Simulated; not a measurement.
# ZnTe2H2: complex band structure

Wanted: the relaxed cell of ZnTe2H2, its band edges and its decay constants. It is built by putting Zn for Cd, Te for O in the CdH2O2 structure of space group P-3m1, with the volume rescaled by atomic radii. The parent structure comes from the Materials Project.

Program: an electronic-structure code. Level of theory: PBE DFT, plane waves, PAW files, in the first sound run; inputs show where later runs differ. Results are calculated unless marked as measured.

Most raw output is cut from this account.

The structure was built from a prototype and need not be the compound's stable phase.

## (1) The structure

Symmetry: P-3m1, No. 164, trigonal system. The conventional cell has a = 4.209 Å, b = 4.209 Å, c = 5.559 Å, α = 90.00°, β = 90.00°, γ = 120.00°. Nearest to Zn lie 6 Te at 2.77 Å. Nearest to H lie 1 Te at 1.16 Å. Te has 1 H at 1.16 Å and 3 Zn at 2.77 Å nearest. It derives from CdH2O2. Zn for Cd, Te for O in the CdH2O2 structure of space group P-3m1. Farther neighbours and most contacts between anions are not listed.

## (2) Relaxing the new crystal

The substituted atoms don't fit the parent's cell, so cell and atoms relax together. A small smearing keeps the run stable in case the gap closes on the way.

Contents of input.yaml:

```yaml
crystal:
  lattice:
    - [4.2094487927, 0.0, 0.0]
    - [-2.1047243963, 3.6454895904, 0.0]
    - [0.0, 0.0, 5.5594479354]
  atoms:
    - { symbol: Zn, position: [0.0, 0.0, 0.0] }
    - { symbol: H, position: [0.6666666667, 0.3333333333, 0.55096072] }
    - { symbol: H, position: [0.3333333333, 0.6666666667, 0.44903928] }
    - { symbol: Te, position: [0.6666666667, 0.3333333333, 0.759372] }
    - { symbol: Te, position: [0.3333333333, 0.6666666667, 0.240628] }
kpoints:
  mp_grid: { grid: [6, 6, 4] }
scf:
  occupations: { method: gaussian, width: 0.03 }
hamiltonian:
  xc: pbe
output:
  forces: true
  stress: true
relax:
  f_tol: 0.02
  max_steps: 60
  cell: {}
```

Started as:

```sh
$ dft run input.yaml --threads 2 --pin off --max-ram 4096MiB --backend cpu --events-out ev --progress --plain --runs-dir out
```

Wall time 40 s (2 threads of Arm Neoverse V2, shared host); peak memory 0.43 GiB; 77 s of CPU time.

Relaxation path:

```csv
step,energy less that of the first step (eV),largest force component (eV/Å),pressure (GPa),volume (Å³)
1,0.0000,28.3378,49.40,85.31
2,-9.4829,4.0022,12.38,94.21
3,-10.0710,2.3875,4.87,102.07
4,-10.3082,0.5741,0.73,115.26
5,-10.3529,0.2240,-0.20,114.03
6,-10.3601,0.1137,-0.29,114.71
7,-10.3641,0.0686,-0.14,113.63
8,-10.3652,0.0191,0.04,112.71
9,-10.3653,0.0005,0.00,112.86
10*,-10.4026,0.0024,0.40,112.86
11,-10.4146,0.0252,0.34,115.50
12,-10.4253,0.0789,0.12,119.79
13,-10.4279,0.0602,0.27,124.28
14,-10.4286,0.0379,-0.04,125.31
15,-10.4286,0.0211,0.02,125.56
16,-10.4286,0.0003,0.01,125.53
17*,-10.4365,0.0045,0.03,125.53
18,-10.4365,0.0043,0.03,126.84
19,-10.4361,0.0057,0.03,128.19
20,-10.4360,0.0004,0.01,128.54
21*,-10.4373,0.0003,0.00,128.54
```

Relaxation steps marked * repeat the geometry before them on a plane-wave basis chosen anew for their cell, so energy and pressure can jump there.

The run keeps the 12 symmetry operations that it works with, so distortions that break them were not tested.

```csv
cell as run,before,after,change
a (Å),4.209,4.455,+5.8 %
b (Å),4.209,4.455,+5.8 %
c (Å),5.559,7.479,+34.5 %
volume (Å³/atom),17.06,25.71,+50.7 %
```

The atoms that moved most (Å, as changes of fractional coordinates times the final cell):

```csv
atom,dx,dy,dz,length
Te4,0.000,0.000,0.450,0.450
Te5,0.000,0.000,-0.450,0.450
H3,0.000,0.000,-0.322,0.322
H2,0.000,0.000,0.322,0.322
```

The relaxed structure:

```xyz
5
Lattice="4.4547 0.0000 0.0000 -2.2273 3.8579 0.0000 0.0000 0.0000 7.4793" Properties=species:S:1:pos:R:3 pbc="T T T"
Zn    0.0000    0.0000    0.0000
H     2.2273    1.2860    4.4433
H     0.0000    2.5719    3.0360
Te    2.2273    1.2860    6.1299
Te    0.0000    2.5719    1.3494
```

This step gave:

```yaml
free_energy: -17310.1028 eV
fermi_energy: 4.606 eV
pressure: 0.004506 GPa
```

The largest force component on a free atom ends at 2.6e-4 eV/Å.

## (3) Band edges

The energy window and the wavevectors of the next steps follow from the band edges, so these are searched first, off the mesh as well.

Contents of input.yaml:

```yaml
crystal:
  lattice:
    - [4.4546847078, 0.0, 0.0]
    - [-2.2273423539, 3.8578701228, 0.0]
    - [0.0, 0.0, 7.4792715871]
  atoms:
    - { symbol: Zn, position: [0.0, 0.0, 0.0] }
    - { symbol: H, position: [0.6666666667, 0.3333333333, 0.5940758743] }
    - { symbol: H, position: [0.3333333333, 0.6666666667, 0.4059241257] }
    - { symbol: Te, position: [0.6666666667, 0.3333333333, 0.8195866043] }
    - { symbol: Te, position: [0.3333333333, 0.6666666667, 0.1804133957] }
kpoints:
  mp_grid: { grid: [6, 6, 4] }
  band_path: { path: [VBM, CBM], npoints: 30 }
scf:
  occupations: { method: fixed }
hamiltonian:
  xc: pbe
output:
  eigenvalues: true
  write_potential: true
  write_density: true
  volumetric_format: npy
```

The job ended after 13 s (2 threads; peak memory 0.38 GiB; 25 s of CPU time).

This step gave:

* free energy: -17310.1029 eV
* Fermi energy: 4.285 eV
* gap on the k-mesh: 0.6392 eV
* gap on path: 0.6332 eV, by band count; negative where bands overlap
* direct gap on path: 1.133 eV
* edge places on path: 0, 0.4677 1/A along the path

Electronic bands along the path, in eV, zero at the Fermi level (highest filled level under fixed occupations); v1 is the highest filled band, c1 the lowest empty one:

```csv
point,v4,v3,v2,v1,c1,c2,c3,c4
VBM,-2.97,-1.82,-1.80,0.01,1.86,2.62,4.10,4.71
halfway,-1.92,-1.21,-0.96,-0.10,1.62,2.77,3.23,4.69
CBM,-0.58,-0.58,-0.50,-0.50,0.64,2.29,3.31,4.58
```

The searched edges give 0.633 eV, against 0.639 eV on the mesh.

## (4) Complex bands, plane (001), k-mesh 6×6×4

This step: PBE DFT, plane waves, PAW files; complex bands by layer matching along the plane's normal.

The same crystal is laid in a cell whose first two vectors span the (001) plane (indices of the standard conventional cell, whose axes can be ordered otherwise than in the bulk input). At fixed energy and wavevector in the plane the solver finds all kz, real and complex. A few wavevectors are listed, (0, 0), (0, 0.2865) and (0.5, 0) in units of the plane's reciprocal vectors; the slowest state needn't be among them.

Contents of input.yaml:

```yaml
crystal:
  lattice:
    - [4.454684708, 0.0, 0.0]
    - [2.227342354, 3.857870123, 0.0]
    - [0.0, 0.0, 7.479271587]
  atoms:
    - { symbol: Zn, position: [0.0, 0.0, 0.0] }
    - { symbol: H, position: [0.3333333333, 0.3333333333, 0.5940758743] }
    - { symbol: H, position: [0.6666666667, 0.6666666667, 0.4059241257] }
    - { symbol: Te, position: [0.3333333333, 0.3333333333, 0.8195866043] }
    - { symbol: Te, position: [0.6666666667, 0.6666666667, 0.1804133957] }
kpoints:
  mp_grid: { grid: [6, 6, 4] }
scf:
  occupations: { method: fixed }
hamiltonian:
  xc: pbe
output:
  eigenvalues: true
  transmission:
    leads: [[0, 0]]
    kpoints: [[0.0, 0.0], [0.0, 0.2865], [0.5, 0.0]]
    e_range: [-1.0, 1.63]
    de: 0.05
```

It took 18 s on 2 threads; peak memory 0.5 GiB.

This step gave:

```yaml
level_to_which_the_leads_are_filled: 0.3196 eV from the Fermi level
decay_constant_at_the_filling_level_zone_centre: 0.1709 Å⁻¹
decay_constant_at_the_filling_level_slowest_listed_point: 0.1709 Å⁻¹
```

K parallel (0, 0); values up to 1.5 1/Å, a degenerate pair printed once or twice; energies at which all values exceed this have no row. Table of Im kz of the slowest decaying states by energy, zero at the highest filled level on the SCF mesh:

```csv
energy (eV),decay 1 (Å⁻¹),decay 2 (Å⁻¹),decay 3 (Å⁻¹),decay 4 (Å⁻¹)
-1.00,0.281,0.763,0.917,0.950
-0.85,0.277,0.672,0.899,0.910
-0.75,0.274,0.584,0.877,0.886
-0.60,0.267,0.269,0.806,0.867
-0.50,0.161,0.262,0.714,0.854
-0.35,0.252,0.682,0.834,1.25
-0.20,0.240,0.748,0.813,1.23
-0.10,0.230,0.774,0.799,1.21
0.00,0.219,0.785,0.793,1.20
0.05,0.213,0.778,0.800,1.19
0.15,0.198,0.763,0.812,1.18
0.30,0.171,0.741,0.825,1.16
0.45,0.132,0.717,0.833,1.13
0.55,0.0933,0.701,0.837,1.12
0.70,0.675,0.84,1.10,-
0.80,0.658,0.841,1.08,-
0.95,0.630,0.841,1.06,-
1.10,0.601,0.839,1.03,-
1.20,0.580,0.825,0.848,1.02
1.35,0.0695,0.547,0.803,0.861
1.45,0.122,0.523,0.793,0.865
1.60,0.169,0.484,0.778,0.868
```

K parallel (0, 0.2865); values up to 1.5 1/Å, a degenerate pair printed once or twice; energies at which all values exceed this have no row. Table of Im kz of the slowest decaying states by energy, zero at the highest filled level on the SCF mesh:

```csv
energy (eV),decay 1 (Å⁻¹),decay 2 (Å⁻¹),decay 3 (Å⁻¹),decay 4 (Å⁻¹)
-1.00,0.343,0.359,0.483,0.953
-0.85,0.356,0.367,0.473,0.934
-0.75,0.363,0.371,0.462,0.921
-0.60,0.372,0.375,0.438,0.901
-0.50,0.376,0.376,0.415,0.888
-0.35,0.367,0.375,0.381,0.868
-0.20,0.281,0.373,0.384,0.848
-0.10,0.147,0.371,0.386,0.834
0.00,0.367,0.386,0.820,1.36
0.05,0.184,0.365,0.387,0.813
0.15,0.295,0.361,0.386,0.799
0.30,0.352,0.375,0.385,0.778
0.45,0.341,0.382,0.422,0.757
0.55,0.333,0.380,0.445,0.742
0.70,0.318,0.374,0.472,0.720
0.80,0.307,0.370,0.486,0.705
0.95,0.286,0.362,0.503,0.682
1.10,0.261,0.352,0.517,0.658
1.20,0.240,0.344,0.524,0.643
1.35,0.200,0.330,0.533,0.619
1.45,0.162,0.318,0.538,0.604
1.60,0.0395,0.296,0.544,0.580
```

K parallel (0.5, 0); values up to 1.5 1/Å, a degenerate pair printed once or twice; energies at which all values exceed this have no row. Im kz of the slowest decaying states against energy, zero at the highest filled level on the SCF mesh:

```csv
energy (eV),decay 1 (Å⁻¹),decay 2 (Å⁻¹),decay 3 (Å⁻¹),decay 4 (Å⁻¹)
-1.00,0.354,0.476,0.916,-
-0.90,0.357,0.464,0.903,-
-0.80,0.358,0.449,0.889,-
-0.70,0.359,0.431,0.875,-
-0.60,0.359,0.409,0.861,-
-0.50,0.359,0.381,0.847,-
-0.40,0.345,0.358,0.832,-
-0.25,0.258,0.355,0.810,-
-0.15,0.123,0.352,0.795,-
-0.05,0.349,0.780,-,-
0.00,0.138,0.347,0.772,-
0.05,0.213,0.345,0.765,-
0.15,0.292,0.340,0.749,-
0.25,0.335,0.339,0.733,-
0.35,0.329,0.372,0.716,-
0.45,0.322,0.397,0.699,-
0.55,0.314,0.417,0.682,-
0.65,0.305,0.433,0.664,-
0.75,0.294,0.447,0.645,-
0.85,0.282,0.458,0.625,-
1.00,0.258,0.472,0.594,-
1.10,0.237,0.479,0.572,-
1.20,0.206,0.485,0.547,-
1.30,0.137,0.490,0.520,-
1.40,0.260,0.489,0.494,-
1.50,0.321,0.448,0.498,-
1.60,0.0716,0.385,0.500,-
```

At the listed wavevectors the last open channel is at +0.00 eV and the next at +0.65 eV on the grid. At +0.30 eV, the grid energy nearest the filling level (the middle of the gap on the SCF mesh), the slowest state at the listed wavevectors decays with κ = 0.171 Å⁻¹, its amplitude falling by e over 5.9 Å. Through 1 nm of this crystal that state's transmission falls by exp(−2 × 0.171 Å⁻¹ × 10 Å) = 0.033.

## (5) Decay over the two-dimensional zone

The listed points could miss the slowest state, so one energy near mid-gap is solved on a mesh of 12×12.

Edit input.yaml of step 4 so:

```diff
@@ -19,6 +19,2 @@
   eigenvalues: true
-  transmission:
-    leads: [[0, 0]]
-    kpoints: [[0.0, 0.0], [0.0, 0.2865], [0.5, 0.0]]
-    e_range: [-1.0, 1.63]
-    de: 0.05
+  transmission: { leads: [[0, 0]], kmesh: [12, 12], e_range: [0.32, 0.33], de: 0.05 }
```

Elapsed: 15 s, on 2 threads; peak memory 0.56 GiB.

This step gave:

| Property | Result |
| --- | --- |
| least decay constant on the mesh | 0.1666 Å⁻¹ |

Slowest decay constant (1/Å; 0 where a channel is open) over k1 and k2. At 0.3200 eV from the Fermi level.

Values, 12 rows by 12 columns:
```
0.326 0.328 0.322 0.322 0.328 0.326 0.325 0.326 0.332 0.332 0.326 0.325
0.323 0.322 0.322 0.322 0.323 0.326 0.337 0.344 0.356 0.344 0.337 0.326
0.329 0.322 0.322 0.329 0.332 0.344 0.365 0.378 0.378 0.365 0.344 0.332
0.323 0.328 0.323 0.332 0.356 0.378 0.387 0.431 0.387 0.378 0.356 0.332
0.326 0.326 0.326 0.344 0.378 0.431 0.311 0.311 0.431 0.378 0.344 0.326
0.331 0.325 0.337 0.365 0.387 0.311 0.167 0.311 0.387 0.365 0.337 0.325
0.326 0.326 0.344 0.378 0.431 0.311 0.311 0.431 0.378 0.344 0.326 0.326
0.323 0.332 0.356 0.378 0.387 0.431 0.387 0.378 0.356 0.332 0.323 0.328
0.329 0.332 0.344 0.365 0.378 0.378 0.365 0.344 0.332 0.329 0.322 0.322
0.323 0.326 0.337 0.344 0.356 0.344 0.337 0.326 0.323 0.322 0.322 0.322
0.326 0.325 0.326 0.332 0.332 0.326 0.325 0.326 0.328 0.322 0.322 0.328
0.331 0.326 0.323 0.329 0.323 0.326 0.331 0.326 0.323 0.329 0.323 0.326
```
Columns: k1 (b1) from -0.5 to 0.417; rows upwards: k2 (b2) from -0.5 to 0.417.

The least value on the mesh is 0.167 Å⁻¹ at +0.32 eV. At that energy the listed points give about 0.166 Å⁻¹ by interpolation, so the mesh holds no clearly slower state.

## (6) Decaying states in the gap, plane (100), k-mesh 6×4×6

The same for the (100) plane, at (0, 0), (0, -0.0391) and (0.2865, -0.0391), to see how the decay depends on direction.

Contents of input.yaml:

```yaml
crystal:
  lattice:
    - [4.454684708, 0.0, 0.0]
    - [0.0, 7.479271587, 0.0]
    - [2.227342354, 0.0, 3.857870123]
  atoms:
    - { symbol: Zn, position: [0.0, 0.0, 0.0] }
    - { symbol: H, position: [0.6666666667, 0.5940758743, 0.6666666667] }
    - { symbol: H, position: [0.3333333333, 0.4059241257, 0.3333333333] }
    - { symbol: Te, position: [0.6666666667, 0.8195866043, 0.6666666667] }
    - { symbol: Te, position: [0.3333333333, 0.1804133957, 0.3333333333] }
kpoints:
  mp_grid: { grid: [6, 4, 6] }
scf:
  occupations: { method: fixed }
hamiltonian:
  xc: pbe
output:
  eigenvalues: true
  transmission:
    leads: [[0, 0]]
    kpoints: [[0.0, 0.0], [0.0, -0.0391], [0.2865, -0.0391]]
    e_range: [-1.0, 1.63]
    de: 0.07
```

Wall time 66 s (2 threads); peak memory 0.89 GiB; 2.2 min of CPU time.

This step gave:

```
decay constant at the filling level, zone centre          : 0.07536 Å⁻¹
decay constant at the filling level, slowest listed point : 0.0754 Å⁻¹
```

K parallel (0, 0); values up to 1.5 1/Å, a degenerate pair printed once or twice; energies at which all values exceed this have no row. Im kz of the slowest decaying states against energy, zero at the highest filled level on the SCF mesh:

```csv
energy (eV),decay 1 (Å⁻¹),decay 2 (Å⁻¹),decay 3 (Å⁻¹),decay 4 (Å⁻¹)
-1.00,0.690,0.773,0.998,1.03
-0.86,0.666,0.733,1.01,1.01
-0.72,0.642,0.688,0.999,1.02
-0.58,0.618,0.636,0.985,1.03
-0.51,0.00745,0.00966,0.605,0.607
-0.37,0.0683,0.540,0.581,0.963
-0.23,0.0957,0.448,0.556,0.948
-0.09,0.0935,0.131,0.285,0.530
-0.02,0.0913,0.145,0.517,0.925
0.05,0.0895,0.156,0.177,0.503
0.19,0.0844,0.172,0.298,0.475
0.26,0.0805,0.179,0.330,0.460
0.40,0.0687,0.188,0.375,0.430
0.54,0.0473,0.195,0.396,0.407
0.68,0.198,0.360,0.431,0.838
0.82,0.199,0.319,0.449,0.820
0.96,0.198,0.271,0.463,0.802
1.10,0.195,0.213,0.474,0.783
1.17,0.176,0.193,0.479,0.774
1.31,0.0402,0.187,0.487,0.755
1.45,0.179,0.492,0.736,0.749
1.59,0.168,0.497,0.717,0.717
```

K parallel (0, 0). The Re kz of states that move upwards by energy, zero at the highest filled level on the SCF mesh:

```csv
energy (eV),channel 1 (Å⁻¹),channel 2 (Å⁻¹),channel 3 (Å⁻¹)
-1.00,-0.243,-0.163,-0.0969
-0.86,-0.204,-0.115,-0.0737
-0.72,-0.163,-0.0652,-0.0471
-0.65,-0.139,-0.0389,-0.0309
-0.51,-0.0743,-,-
-0.37,0.0702,-,-
-0.23,0.143,-,-
-0.16,0.188,-,-
-0.02,-0.684,0.344,-
0.12,-,-,-
0.26,-,-,-
0.33,-,-,-
0.47,-,-,-
0.61,-,-,-
0.75,0.0550,-,-
0.82,0.0723,-,-
0.96,0.102,-,-
1.10,0.130,-,-
1.24,0.157,-,-
1.31,0.170,-,-
1.45,-0.646,0.198,-
1.59,-0.570,0.228,-
```

K parallel (0, -0.0391); values up to 1.5 1/Å, a degenerate pair printed once or twice; energies at which all values exceed this have no row. Im kz of the slowest decaying states against energy, zero at the highest filled level on the SCF mesh:

```csv
energy (eV),decay 1 (Å⁻¹),decay 2 (Å⁻¹),decay 3 (Å⁻¹),decay 4 (Å⁻¹)
-1.00,0.690,0.772,0.967,1.02
-0.93,0.678,0.753,0.972,1.01
-0.79,0.653,0.710,0.983,0.998
-0.72,0.641,0.687,0.989,0.99
-0.58,0.617,0.635,0.975,0.999
-0.51,0.00721,0.00924,0.605,0.606
-0.37,0.0669,0.0698,0.539,0.581
-0.30,0.0824,0.0858,0.497,0.568
-0.16,0.0998,0.111,0.381,0.543
-0.09,0.0947,0.131,0.282,0.530
-0.02,0.0923,0.145,0.517,0.911
0.05,0.0905,0.156,0.173,0.183
0.12,0.0884,0.165,0.250,0.257
0.26,0.0817,0.179,0.328,0.332
0.33,0.0767,0.184,0.353,0.357
0.47,0.0616,0.192,0.391,0.394
0.54,0.0497,0.195,0.396,0.405
0.68,0.198,0.360,0.429,0.432
0.75,0.199,0.340,0.439,0.442
0.89,0.199,0.296,0.455,0.458
0.96,0.198,0.272,0.461,0.464
1.10,0.195,0.213,0.473,0.476
1.17,0.176,0.193,0.477,0.480
1.31,0.0403,0.187,0.485,0.488
1.38,0.183,0.488,0.491,0.727
1.52,0.174,0.493,0.496,0.709
1.59,0.168,0.495,0.498,0.699
```

K parallel (0, -0.0391). The Re kz of states that move upwards by energy, zero at the highest filled level on the SCF mesh:

```csv
energy (eV),channel 1 (Å⁻¹),channel 2 (Å⁻¹),channel 3 (Å⁻¹)
-1.00,-0.245,-0.162,-0.0972
-0.93,-0.226,-0.138,-0.0859
-0.79,-0.186,-0.0895,-0.0614
-0.72,-0.164,-0.0643,-0.0476
-0.65,-0.140,-0.0380,-0.0316
-0.58,-0.113,-0.00649,-0.00503
-0.44,0.0396,-,-
-0.37,0.0717,-,-
-0.30,0.106,-,-
-0.23,0.145,-,-
-0.09,0.250,-,-
-0.02,-0.679,0.353,-
0.05,-,-,-
0.19,-,-,-
0.26,-,-,-
0.33,-,-,-
0.40,-,-,-
0.54,-,-,-
0.61,-,-,-
0.68,0.0280,-,-
0.82,0.0701,-,-
0.89,0.0858,-,-
0.96,0.100,-,-
1.03,0.114,-,-
1.17,0.141,-,-
1.24,0.155,-,-
1.31,0.169,-,-
1.38,-0.708,0.183,-
1.52,-0.614,0.212,-
1.59,-0.579,0.227,-
```

K parallel (0.2865, -0.0391); values up to 1.5 1/Å, a degenerate pair printed once or twice; energies at which all values exceed this have no row. The Im kz of the slowest decaying states by energy, zero at the highest filled level on the SCF mesh:

```csv
energy (eV),decay 1 (Å⁻¹),decay 2 (Å⁻¹),decay 3 (Å⁻¹),decay 4 (Å⁻¹)
-1.00,0.292,0.293,0.734,1.00
-0.79,0.307,0.309,0.723,0.997
-0.65,0.0322,0.312,0.315,0.715
-0.44,0.315,0.319,0.702,0.987
-0.23,0.314,0.318,0.688,0.979
-0.09,0.311,0.316,0.678,0.973
-0.02,0.309,0.314,0.673,0.970
0.12,0.0885,0.0919,0.304,0.310
0.26,0.128,0.132,0.298,0.304
0.47,0.165,0.170,0.287,0.294
0.68,0.190,0.195,0.272,0.280
0.82,0.202,0.207,0.260,0.269
1.03,0.216,0.223,0.236,0.247
1.24,0.203,0.212,0.233,0.236
1.38,0.178,0.187,0.239,0.240
1.59,0.126,0.141,0.240,0.241
```

At the listed wavevectors the last open channel is at -0.02 eV and the next at +0.68 eV on the grid. At +0.33 eV, the grid energy nearest the filling level (the middle of the gap on the SCF mesh), the slowest state at the listed wavevectors decays with κ = 0.0754 Å⁻¹, its amplitude falling by e over 13 Å; the first such run, plane (001), gave 0.171 Å⁻¹.

(Part 1 of 2 ends here.)

[Logs are printed without paths, hosts, clocks, repeated set-up lines and the standing remarks that a program may print on its own settings, such as how far it seeks lower states.]

[Hosts, paths, dates, database ids (printed as entryN), source tags and the programs' standing remarks are cut or masked in the printed files.]
